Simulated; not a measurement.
**Phonon-limited resistivity of ScAlIn in the AlB2 type**

Wanted: the electron–phonon coupling λ, α²F(ω) and the phonon-limited resistivity of ScAlIn in the AlB2 type, on meshes from cheap to dear.

Method: DFT PBEsol, scalar-relativistic, plane waves, PAW; PAW set soft_1.

Report form: the programs' logs are mostly left out.

The structure was built from a prototype and need not be the compound's stable phase.

## (1) Starting point

Symmetry: P-6m2, No. 187, hexagonal system. Conventional cell: a = 4.208 Å, b = 4.208 Å, c = 4.418 Å, α = 90.00°, β = 90.00°, γ = 120.00°. Nearest to Sc lie 6 Al at 3.28 Å and 6 In at 3.28 Å. Al has 3 In at 2.43 Å and 6 Sc at 3.28 Å nearest. Nearest to In lie 3 Al at 2.43 Å and 6 Sc at 3.28 Å. Farther neighbours are not listed.

## (2) Relaxing cell and atoms

The structure is brought to rest under this functional.

File input.yaml:

```yaml
crystal:
  lattice:
    - [4.20763, 0.0, 0.0]
    - [-2.10382, 3.64392, 0.0]
    - [0.0, 0.0, 4.41802]
  atoms:
    - { symbol: Sc, position: [0.0, 0.0, 0.0] }
    - { symbol: Al, position: [0.33333333, 0.66666667, 0.5] }
    - { symbol: In, position: [0.66666667, 0.33333333, 0.5] }
kpoints:
  mp_grid: { grid: [9, 9, 8] }
hamiltonian:
  xc: pbesol
  pseudopotentials: { kind: paw, paw: { folder: soft_1 }, xc_functional: pbe }
scf:
  occupations: { method: gaussian, width: 0.1 }
output:
  forces: true
  stress: true
  eigenvalues: true
relax:
  adjacent_minimum: "off"
  f_tol: 0.005
  max_steps: 80
  cell: { stress_tol: 0.05 }
```

Launch:

```
$ dft run input.yaml --threads 4 --pin off --max-ram 12288MiB --backend cpu --events-out ev --progress --plain --runs-dir out
```

Wall time 19 s (4 threads of Arm Neoverse V2, shared host); peak memory 0.45 GiB.

Relaxation path:

```
step  energy less that of the first step (eV)  largest force component (eV/Å)  pressure (GPa)  volume (Å³)
   1                                   0.0000                          0.0000            1.91        67.74
   2                                  -0.3362                          0.0000           -0.42        67.47
   3                                  -0.5319                          0.0000           -0.49        65.52
   4                                  -0.7405                          0.0000           -0.49        63.59
   5                                  -0.9405                          0.0000            0.06        61.42
   6                                  -1.1038                          0.0000            0.74        59.62
   7                                  -1.1274                          0.0000           -0.95        60.51
   8                                  -1.1290                          0.0000            0.50        59.38
   9                                  -1.1298                          0.0000            0.00        59.76
 10*                                  -1.1309                          0.0000            0.03        59.76
```

Relaxation steps marked * repeat the geometry before them on a plane-wave basis chosen anew for their cell, so energy and pressure can jump there.

The run keeps the 12 symmetry operations that it works with, so distortions that break them were not tested.

```
     cell as run  before  after   change
           a (Å)   4.208  4.603   +9.4 %
           b (Å)   4.208  4.603   +9.4 %
           c (Å)   4.418  3.258  -26.3 %
volume (Å³/atom)   22.58  19.92  -11.8 %
```

Final coordinates:

```xyz
3
Lattice="4.6025 0.0000 0.0000 -2.3013 3.9859 0.0000 0.0000 0.0000 3.2577" Properties=species:S:1:pos:R:3 pbc="T T T"
Sc    0.0000    0.0000    0.0000
Al    0.0000    2.6573    1.6288
In    2.3013    1.3286    1.6288
```

This step gave:

```
pressure          : 0.03073 GPa
volume per atom   : 19.92 Å³/atom
metallic on mesh  : yes
gap on the k-mesh : 0 eV
```

The largest force is now zero by symmetry and the largest stress component 0.041 GPa.

## (3) Relaxation

The relaxation is repeated from the new cell as a check.

input.yaml, the sections that differ from step 2:

```yaml
crystal:
  lattice:
    - [4.602519772, 3.1577e-06, 0.0]
    - [-2.3012626206, 3.9858974652, 0.0]
    - [0.0, 0.0, 3.2576887199]
  atoms:
    - { symbol: Sc, position: [0.0, 0.0, 0.0] }
    - { symbol: Al, position: [0.3333333333, 0.6666666667, 0.5] }
    - { symbol: In, position: [0.6666666667, 0.3333333333, 0.5] }
kpoints:
  mp_grid: { grid: [9, 9, 10] }
# hamiltonian, scf, output, relax: as in step 2
```

Elapsed: 10 s, on 4 threads; peak memory 0.46 GiB; 39 s of CPU time.

Relaxation path:

```
step  energy less that of the first step (eV)  largest force component (eV/Å)  pressure (GPa)  volume (Å³)
   1                                   0.0000                          0.0000            0.13        59.76
   2                                  -0.0057                          0.0000            0.44        59.37
   3                                  -0.0059                          0.0000           -0.31        59.92
   4                                  -0.0061                          0.0000            0.00        59.70
   5                                  -0.0061                          0.0000            0.00        59.70
```

The log counts 1 steps on a newly chosen plane-wave basis, not all of them marked here; energy and pressure can jump at such steps.

```
conventional cell, symmetrised  before  after  change
                         a (Å)   4.603  4.640  +0.8 %
                         b (Å)   4.603  4.640  +0.8 %
                         c (Å)   3.258  3.202  -1.7 %
              volume (Å³/atom)   19.92  19.90  -0.1 %
```

The relaxed structure:

```
Sc Al In
1.0
     4.63962    0.00000    0.00000
    -2.31981    4.01803    0.00000
     0.00000    0.00000    3.20216
Sc Al In
1 1 1
Direct
  0.00000 0.00000 0.00000
  0.33333 0.66667 0.50000
  0.66667 0.33333 0.50000
```

This step gave:

```
pressure        : -0.002989 GPa
volume per atom : 19.90 Å³/atom
```

The largest force is now zero by symmetry and the largest stress component 0.0047 GPa.

## (4) Relaxing tightly for phonons

No force is left; the cell is relaxed once more with another smearing and tight thresholds.

input.yaml, the sections that differ from step 3:

```yaml
crystal:
  lattice:
    - [4.6396195659, 3.1831e-06, 0.0]
    - [-2.3198125396, 4.0180268164, 0.0]
    - [0.0, 0.0, 3.2021632312]
  atoms:
    - { symbol: Sc, position: [0.0, 0.0, 0.0] }
    - { symbol: Al, position: [0.3333333333, 0.6666666667, 0.5] }
    - { symbol: In, position: [0.6666666667, 0.3333333333, 0.5] }
kpoints:
  mp_grid: { grid: [6, 6, 8] }
scf:
  occupations: { method: methfessel_paxton, width: 0.2 }
relax:
  adjacent_minimum: "off"
  f_tol: 0.001
  max_steps: 60
  cell: { stress_tol: 0.01 }
# hamiltonian, output: as in step 3
```

Run time: 5.2 s. Hardware: 4 threads; peak memory 0.41 GiB; 19 s of CPU time.

Step by step:

```
step  energy less that of the first step (eV)  largest force component (eV/Å)  pressure (GPa)  volume (Å³)
   1                                   0.0000                          0.0000            0.07        59.70
   2                                  -0.0026                          0.0000           -0.46        60.15
   3                                  -0.0031                          0.0000            0.17        59.67
   4                                  -0.0032                          0.0000            0.00        59.79
   5                                  -0.0032                          0.0000            0.00        59.79
```

The log counts 1 steps on a newly chosen plane-wave basis, not all of them marked here; energy and pressure can jump at such steps.

```
conventional cell, symmetrised  before  after  change
                         a (Å)   4.640  4.616  -0.5 %
                         b (Å)   4.640  4.616  -0.5 %
                         c (Å)   3.202  3.241  +1.2 %
              volume (Å³/atom)   19.90  19.93  +0.2 %
```

The relaxed structure:

```xyz
3
Lattice="4.6155 0.0000 0.0000 -2.3078 3.9972 0.0000 0.0000 0.0000 3.2410" Properties=species:S:1:pos:R:3 pbc="T T T"
Sc    0.0000    0.0000    0.0000
Al    0.0000    2.6648    1.6205
In    2.3078    1.3324    1.6205
```

Numbers from this step:

```
pressure        : -7.70e-4 GPa
volume per atom : 19.93 Å³/atom
```

The largest force is now zero by symmetry and the largest stress component 0.0017 GPa, small enough for phonons.

## (5) Phonons by linear response: q 2×2×2, k 4×4×6

Before any scattering is computed, the phonons show whether the structure is a minimum.

File input.yaml:

```yaml
crystal:
  lattice:
    - [4.6155414136, 3.1666e-06, 0.0]
    - [-2.3077734491, 3.9971745331, 0.0]
    - [0.0, 0.0, 3.241044845]
  atoms:
    - { symbol: Sc, position: [0.0, 0.0, 0.0] }
    - { symbol: Al, position: [0.3333333333, 0.6666666667, 0.5] }
    - { symbol: In, position: [0.6666666667, 0.3333333333, 0.5] }
kpoints:
  mp_grid: { grid: [4, 4, 6] }
hamiltonian:
  xc: pbesol
  pseudopotentials: { kind: paw, paw: { folder: soft_1 }, xc_functional: pbe }
scf:
  occupations: { method: methfessel_paxton, width: 0.2 }
output:
  eigenvalues: true
phonons:
  method: dfpt
  qmesh: [2, 2, 2]
  temperatures: { t_max: 1000, t_step: 50 }
  qpath:
    path:
      - [[0.0, 0.0, 0.0], [0.5, 0.0, 0.0], [0.33333333, 0.33333333, 0.0], [0.0, 0.0, 0.0], [0.0, 0.0, 0.5], [0.5, 0.0, 0.5], [0.33333333, 0.33333333, 0.5], [0.0, 0.0, 0.5]]
      - [[0.5, 0.0, 0.5], [0.5, 0.0, 0.0]]
      - [[0.33333333, 0.33333333, 0.5], [0.33333333, 0.33333333, 0.0]]
    npoints: 10
```

Wall time 27 s (4 threads); peak memory 0.53 GiB.

This step gave:

```yaml
zero_point_energy: 0.09329 eV/cell
share_of_imaginary_modes_in_the_plain_interpolation_between_solved_wavevectors: 0
highest_frequency_solved_or_plainly_interpolated: 317 cm⁻¹
debye_temperature_second_moment: 349 K
```

Solved on the 2×2×2 mesh alone; all other wavevectors are interpolated. Phonon branches along the path, in cm⁻¹:

```
    point  branch 1  branch 2  branch 3  branch 4  branch 5  branch 6  branch 7  branch 8  branch 9
        Γ         0         0         0        76       184       184       194       295       295
  halfway        42        51        93        98       163       168       187       297       301
        M        62        70       120       126       145       146       181       297       306
  halfway        63        74       116       121       135       164       182       292       309
        K        64        83       102       122       133       173       182       289       311
  halfway        47        55       103       104       154       167       186       296       303
        Γ         0         0         0        76       184       184       194       295       295
  halfway        55        74        74       104       184       184       207       296       296
        A        20       105       105       139       182       182       225       298       298
  halfway        46       100       106       120       186       191       220       301       303
        L        58        77        95       136       191       194       213       304       307
  halfway        63        76        94       141       188       194       211       298       314
        H        66        74        93       146       187       195       209       295       317
  halfway        52        99        99       125       187       192       218       299       306
        A        20       105       105       139       182       182       225       298       298
jump to L        58        77        95       136       191       194       213       304       307
  halfway        63        85        89       136       168       174       198       300       307
        M        62        70       120       126       145       146       181       297       306
jump to H        66        74        93       146       187       195       209       295       317
  halfway        66        83        88       138       164       183       196       292       314
        K        64        83       102       122       133       173       182       289       311
```

Lowest modes at the softest wavevector of the mesh. The modes at q = (0.000, 0.000, 0.500) (shares of kinetic energy by element, %):

```
mode  frequency (cm⁻¹)  Sc %  Al %  In %
   1              20.2     0    46    54
   2             105.2     0    12    88
   3             105.2     0    12    88
   4             139.1     0    54    46
   5             182.3   100     0     0
   6             182.3   100     0     0
```

Displacements in mode 1 (20.2 cm⁻¹), the largest set to 1, in the home cell:
```
Sc1  0.00  0.00  0.00
Al2  0.00  0.00 -1.00
In3  0.00  0.00  0.52
```

Displacements in mode 5 (182.3 cm⁻¹), the largest set to 1, in the home cell:
```
Sc1 0.00 1.00 0.00
Al2 0.00 0.00 0.00
In3 0.00 0.00 0.00
```

Among the solved wavevectors the lowest mode, translations apart, is 20.2 cm⁻¹, so these are real on this k mesh.

## (6) Resistivity: q 2×2×2, k 4×4×6, scattering 8×8×8

A first run on coarse meshes.

input.yaml: that of step 5 with these lines changed.

```diff
@@ -28 +28,6 @@
     npoints: 10
+  electrical_resistivity:
+    mesh: [8, 8, 8]
+    temperatures: [20.0, 50.0, 77.0, 100.0, 150.0, 200.0, 300.0, 400.0, 600.0, 800.0]
+  superconductivity: { mesh: [8, 8, 8], eliashberg_equations: false }
+  electron_occupations: "off"
```

Wall time 46 s (4 threads); peak memory 0.7 GiB.

Numbers from this step:

| Quantity | Value |
| --- | --- |
| resistivity at 300 K | 38.04 μΩ cm, mean of the axes |
| coupling constant λ | 0.3944 |
| density of states at the Fermi level | 0.5684 states/eV a spin and cell |
| log mean phonon energy ħω_log | 11.62 meV |
| transport coupling constant λ_tr | 0.3632, 0.3632, 0.7198 (xx, yy, zz) |
| Drude plasma energy | 3.152, 3.152, 4.882 eV (xx, yy, zz) |
| resistivity times mean free path | 26.43, 26.43, 13.28 × 10⁻¹⁶ Ω m² (xx, yy, zz) |
| second-moment phonon energy ħω₂ | 17.39 meV |

The Eliashberg function α²F has structure finer than the step of the table below, so its rows give means over 1 meV, whole bins alone (the curve runs from 0.153 to 39.0 meV). Peaks (meV: height): α²F 7.8: 0.297, 9.6: 0.219, 11.5: 0.129, 22.8: 0.416, 26.2: 0.220, 36.9: 0.380, 38.1: 0.208; α²F tr 7.8: 0.380, 9.6: 0.259, 11.5: 0.155, 22.8: 0.389, 26.2: 0.275, 36.9: 0.311, 38.1: 0.208.

Table of Eliashberg function α²F by phonon energy; means over each step:

```
phonon energy (meV)      α²F  α²F tr
                  1   2.8e-5       0
                  2   3.1e-4  1.8e-4
                  3  0.00742  0.0129
                  4   0.0319  0.0563
                  5   0.0511  0.0822
                  6   0.0745   0.112
                  7    0.133   0.193
                  8    0.208   0.258
                  9   0.0961   0.101
                 10    0.126   0.147
                 11   0.0566  0.0708
                 12   0.0885   0.105
                 13   0.0420  0.0460
                 14   0.0275  0.0246
                 15   0.0453  0.0454
                 16   0.0487  0.0594
                 17   0.0543  0.0593
                 18   0.0599  0.0637
                 19   0.0622  0.0705
                 20   0.0780  0.0882
                 21    0.116   0.131
                 22    0.163   0.176
                 23    0.304   0.300
                 24    0.132   0.141
                 25   0.0288  0.0270
                 26    0.150   0.180
                 27    0.116   0.134
                 28   0.0198  0.0201
                 29        0       0
                 30        0       0
                 31        0       0
                 32        0       0
                 33        0       0
                 34        0       0
                 35        0       0
                 36   0.0449  0.0349
                 37    0.260   0.212
                 38    0.174   0.164
```

By its own test the run is not converged in the mesh. λ = 0.394 and 38.0 μΩ cm at 300 K. The run's own test puts 114 % between its two finest meshes on the component of the resistivity at 300 K that moves most, so it is not converged. By the run's own test λ moves by 38 % between its two finest scattering meshes.

## (7) Resistivity: q 3×3×2, k 6×6×8, scattering 8×8×12

The next rung changes the q mesh, which sets the reach of the force constants and couplings; the k mesh of the density and its response; the scattering mesh, which samples the Fermi surface.

input.yaml: that of step 6 with these lines changed.

```diff
@@ -10,3 +10,3 @@
 kpoints:
-  mp_grid: { grid: [4, 4, 6] }
+  mp_grid: { grid: [6, 6, 8] }
 hamiltonian:
@@ -20,3 +20,3 @@
   method: dfpt
-  qmesh: [2, 2, 2]
+  qmesh: [3, 3, 2]
   temperatures: { t_max: 1000, t_step: 50 }
@@ -29,5 +29,4 @@
   electrical_resistivity:
-    mesh: [8, 8, 8]
+    mesh: [8, 8, 12]
     temperatures: [20.0, 50.0, 77.0, 100.0, 150.0, 200.0, 300.0, 400.0, 600.0, 800.0]
-  superconductivity: { mesh: [8, 8, 8], eliashberg_equations: false }
-  electron_occupations: "off"
+  superconductivity: { mesh: [8, 8, 12] }
```

The job ended after 2.6 min (4 threads; peak memory 0.83 GiB).

Numbers from this step:

* zero point energy: 0.09411 eV/cell
* highest frequency, solved or plainly interpolated: 310.5 cm⁻¹
* Debye temperature (second moment): 350 K
* resistivity at 300 K: 35.9 μΩ cm, mean of the axes
* coupling constant λ: 0.3704
* density of states at the Fermi level: 0.5857 states/eV a spin and cell
* log mean phonon energy ħω_log: 12.76 meV
* transport coupling constant λ_tr: 0.3441, 0.3441, 0.5693 (xx, yy, zz)
* Drude plasma energy: 3.019, 3.019, 5.2 eV (xx, yy, zz)
* resistivity times mean free path: 28.25, 28.25, 11.36 × 10⁻¹⁶ Ω m² (xx, yy, zz)
* second-moment phonon energy ħω₂: 18.10 meV

By its own test the run is not converged in the mesh. λ = 0.370 and 35.9 μΩ cm at 300 K, against 0.394 and 38.0 in the run with q 2×2×2, k 4×4×6, scattering 8×8×8 (-6.1 % and -5.6 %). The run's own test puts 111 % between its two finest meshes on the component of the resistivity at 300 K that moves most, more than that change. By the run's own test λ moves by 33 % between its two finest scattering meshes.

## (8) Electron–phonon run: scattering mesh 12×12×16

The next rung changes the scattering mesh, which samples the Fermi surface.

input.yaml: that of step 7 with these lines changed.

```diff
@@ -29,4 +29,4 @@
   electrical_resistivity:
-    mesh: [8, 8, 12]
+    mesh: [12, 12, 16]
     temperatures: [20.0, 50.0, 77.0, 100.0, 150.0, 200.0, 300.0, 400.0, 600.0, 800.0]
-  superconductivity: { mesh: [8, 8, 12] }
+  superconductivity: { mesh: [12, 12, 16] }
```

The job ended after 2.9 min (4 threads; peak memory 0.94 GiB; 11 min of CPU time).

This step gave:

| Quantity | Value |
| --- | --- |
| resistivity at 300 K | 31.13 μΩ cm, mean of the axes |
| coupling constant λ | 0.3576 |
| density of states at the Fermi level | 0.5734 states/eV a spin and cell |
| log mean phonon energy ħω_log | 12.91 meV |
| transport coupling constant λ_tr | 0.3488, 0.3488, 0.5424 (xx, yy, zz) |
| Drude plasma energy | 3.271, 3.271, 5.314 eV (xx, yy, zz) |
| resistivity times mean free path | 26.45, 26.45, 11.37 × 10⁻¹⁶ Ω m² (xx, yy, zz) |
| second-moment phonon energy ħω₂ | 18.28 meV |

By its own test the run is not converged in the mesh. λ = 0.358 and 31.1 μΩ cm at 300 K, against 0.370 and 35.9 in the run with q 3×3×2, k 6×6×8, scattering 8×8×12 (-3.5 % and -13.3 %). The run's own test puts 42 % between its two finest meshes on the component of the resistivity at 300 K that moves most, more than that change.

(Part 1 of 2 ends here.)

[Logs are printed without paths, hosts, clocks, repeated set-up lines and the standing remarks that a program may print on its own settings, such as how far it seeks lower states.]

[Hosts, paths, dates, database ids (printed as entryN), source tags and the programs' standing remarks are cut or masked in the printed files.]
